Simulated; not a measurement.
# Random rock-salt (K, Na, Li)Br solid solution: localised basis and plane waves in one script

Aim: check the localised basis against plane waves on this cell, in accuracy and in time.

Main program and level: unnamed code; Kohn-Sham DFT, PBE, PAW set soft_1, plane waves and support functions.

**1. The structure**

The cell holds 64 atoms: 11 Na, 32 Br, 11 Li and 10 K. Cell: a = 12.052 Å, b = 12.052 Å, c = 12.052 Å, α = 90.0°, β = 90.0°, γ = 90.0°. Rock-salt lattice (a = 6.026 A, set from the end members), 2 x 2 x 2 cells, metal sites filled at random with 10 K, 11 Na, 11 Li; minimised with a classical potential.

**2. The script**

The structure comes from a classical simulation and is read from a file. Only Γ is sampled; the cell is 12.0 Å or more across in its periodic directions. Occupations are fixed because a gap is expected. The PAW files are read from a folder beside the script (unnamed code's set soft_1), and the density starts from superposed atoms. Plane waves come first and serve as the reference; failures are caught so that the loop goes on.

The input, cell.xyz:

```xyz
64
Lattice="12.0520 0.0000 0.0000 0.0000 12.0520 0.0000 0.0000 0.0000 12.0520" Properties=species:S:1:pos:R:3 pbc="T T T"
Na    0.1615   11.9678    0.1615
Br    2.9570   11.6976   11.9428
Na   11.9835    2.9227    3.0806
Br    2.9431    2.8204    3.1579
Li    2.8875   12.0502    3.3032
Br    0.2066   12.0486    3.0178
K     2.9902    2.8978   11.9888
Br   11.8411    3.2408    0.2837
Li    0.2620    0.0071    5.7633
Br    3.0079   12.0207    6.0561
K    12.0481    3.4484    9.1119
Br    3.1865    3.2292    8.7859
Na    3.0171   12.0142    8.9602
Br    0.2238    0.2156    9.1757
Na    3.0859    2.9788    5.9820
Br    0.2780    2.8774    5.9037
Li   11.9193    6.0937    0.4139
Br    2.4875    6.1055   11.6123
Li    0.0846    9.2897    3.0599
Br    2.8574    9.2698    3.0507
K     2.8971    6.0467    2.7916
Br   11.7213    5.9630    3.1256
Li    2.8398    8.9025   11.7875
Br    0.1264    8.8651    0.3178
Na    0.2760    6.1017    5.7206
Br    3.0860    6.1018    6.0452
K    11.9723    9.0577    9.1398
Br    3.1684    9.0274    9.0189
Na    3.2472    6.1574    8.9120
Br   10.9566    6.2538    7.9683
Na    3.1064    9.0783    6.0518
Br    0.3324    9.2361    5.8555
K     6.2691   11.6885   12.0175
Br    9.4646   11.8089    0.2689
Na    6.0789    3.0078    3.0393
Br    8.9954    2.5537    2.9811
Li    9.5582   11.9098    3.0541
Br    5.5521    0.1582    2.9707
Na    9.0500    3.1436    0.2189
Br    6.2168    2.9382    0.0435
K     6.3368   11.9691    5.9926
Br    9.5706   11.9632    5.8684
Na    6.0136    3.1829    9.0298
Br    8.8257    3.3452    9.4109
K     9.0253    0.1093    9.1003
Br    5.7552    0.4303    9.0298
K     9.1307    3.0743    6.2028
Br    5.8887    3.1832    5.9510
Na    6.1648    5.8820   11.8274
Br    9.2153    6.2427    0.0832
K     6.0953    8.9736    3.0846
Br    9.3352    9.1649    3.0091
Li    9.0642    6.4513    2.7427
Br    6.1035    5.7746    2.4921
Li    9.4597    9.0102    0.2178
Br    5.5598    8.5632   11.9226
Li    5.8165    5.9825    6.3097
Br    8.3073    5.9855    5.2472
Li    5.9248    8.6708    9.1543
Br    8.6704    8.9660    9.5733
Li    8.7424    6.1518    9.4859
Br    6.0846    5.9682    9.0212
K     9.2273    8.8052    6.3604
Br    5.9507    8.7740    6.3544
```

The input, linear_scaling.py:

```python
import time
import warnings
import numpy as np
from ase.io import read
import dft as az

warnings.simplefilter("ignore", az.DeckWarning)
atoms = read("cell.xyz")
print(atoms.get_chemical_formula(), "-", len(atoms), "atoms; cell", atoms.cell.cellpar().round(3))

base = (
    az.Crystal.from_ase(atoms)
    .calculation()
    .functional("pbe")
    .pseudopotentials("paw", paw={"folder": "./paw"}, xc_functional="pbe")
    .basis(450)
    .kpoints(1, 1, 1)
    .occupations("fixed")
    .forces()
    .band_table()
)
runs = {'plane waves': base}
for level in ['medium']:
    runs[level] = base.eigensolver('support_functions', accuracy=level)
for h in [0.28, 0.22, 0.18]:
    runs[f'h = {h} A'] = base.eigensolver('support_functions', accuracy='medium', spacing=h)

def gap_of(report):
    e = np.concatenate(report["eigenvalues_ev"]); f = np.concatenate(report["occupations"])
    f = f / f.max()  # a half-filled level counts on both sides, so the gap is then zero
    return e[f > 0.3].max(), e[f < 0.7].min()

rows = []
for name, calc in runs.items():
    start = time.time()
    try:
        r = calc.run(threads=4).report
    except az.DftError as error:
        print(name, 'failed:', str(error)[:110])
        continue
    homo, lumo = gap_of(r)
    rows.append((name, r['free_energy_ev'] / len(atoms), np.array(r['forces_ev_ang']), max(lumo - homo, 0), np.nan, r['n_iterations'], time.time() - start))
    print(name, f"F = {r['free_energy_ev']:.4f} eV, {r['n_iterations']} iterations, {time.time() - start:.0f} s", flush=True)

ref = rows[0]
scale = np.sqrt(np.mean(ref[2] ** 2))
print(f"r.m.s. force of the reference: {scale:.3f} eV/A")
print("       basis  dE (meV/atom)  dF rms (meV/A)  dF (%)  gap (eV)  iter  time (s)")
for name, e, f, gap, p, n, t in rows:
    df = np.sqrt(np.mean((f - ref[2]) ** 2))
    print(f"{str(name):>12s} {1000 * (e - ref[1]):14.2f} {1000 * df:15.2f} {100 * df / scale:7.2f} {gap:9.3f} {n:5d} {t:9.1f}")
```

Command:

```console
> python linear_scaling.py
```

The program printed:

```text
Br32K10Li11Na11 - 64 atoms; cell [12.052 12.052 12.052 90.    90.    90.   ]
plane waves F = -123142.5550 eV, 10 iterations, 16 s
medium F = -123142.5680 eV, 11 iterations, 73 s
RunWarning: the support functions' grid is too coarse for Na, Br, Li, K at this accuracy level, or its error can't be read off the file, so forces and energies can miss the level's bounds. Where that matters [...]
h = 0.28 A F = -123142.5629 eV, 11 iterations, 60 s
h = 0.22 A F = -123142.5673 eV, 11 iterations, 85 s
h = 0.18 A F = -123142.5690 eV, 11 iterations, 116 s
r.m.s. force of the reference: 0.154 eV/A
       basis  dE (meV/atom)  dF rms (meV/A)  dF (%)  gap (eV)  iter  time (s)
 plane waves           0.00            0.00    0.00     3.608    10      15.9
      medium          -0.20            0.57    0.37     3.608    11      72.7
  h = 0.28 A          -0.12            1.34    0.87     3.607    11      60.4
  h = 0.22 A          -0.19            0.14    0.09     3.607    11      84.8
  h = 0.18 A          -0.22            0.09    0.06     3.607    11     116.3
```

The job ended after 5.8 min (4 threads of Arm Neoverse V1, shared host; peak memory 5 GiB; 23 min of CPU time).

**3. Outcome**

| Quantity | Value |
| --- | --- |
| reference run | plane waves, 16 s |
| r.m.s. force component of the reference | 0.154 eV/Å |
| largest r.m.s. force difference | 1.34 meV/Å (spacing 0.28 Å) |
| smallest r.m.s. force difference | 0.0898 meV/Å (spacing 0.18 Å) |
| energy differences | -0.218 to -0.123 meV/atom |

What this shows: The cheapest setting whose forces lie within 1 % of the reference is spacing 0.28 Å, at 3.8 times the reference's time. The code marks that grid as too coarse for the level's bounds, so it may do worse at other geometries. At 64 atoms, on a shared host, the support-function runs take 3.8 to 7.3 times as long as plane waves; they are meant for larger cells, which this script doesn't test, and these runs keep the full density matrix. Where the grid is fine enough, totals of the two bases differ a little, through their grids or the reference's own cutoff, so differences of energy should be taken within one basis. Notices that the program raised in these runs, those on memory apart (the script silences some of them): band table not solved further, support egg box force and symmetry auto disabled.

[Logs are printed without paths, hosts, clocks, repeated set-up lines and the standing remarks that a program may print on its own settings, such as how far it seeks lower states.]

[Hosts, paths, dates, database ids (printed as entryN), source tags and the programs' standing remarks are cut or masked in the printed files.]

[Scripts of this kind were picked in part by their result: those with far moves, changed bonds, near-zero gaps or large misses at database cells are mostly left out.]
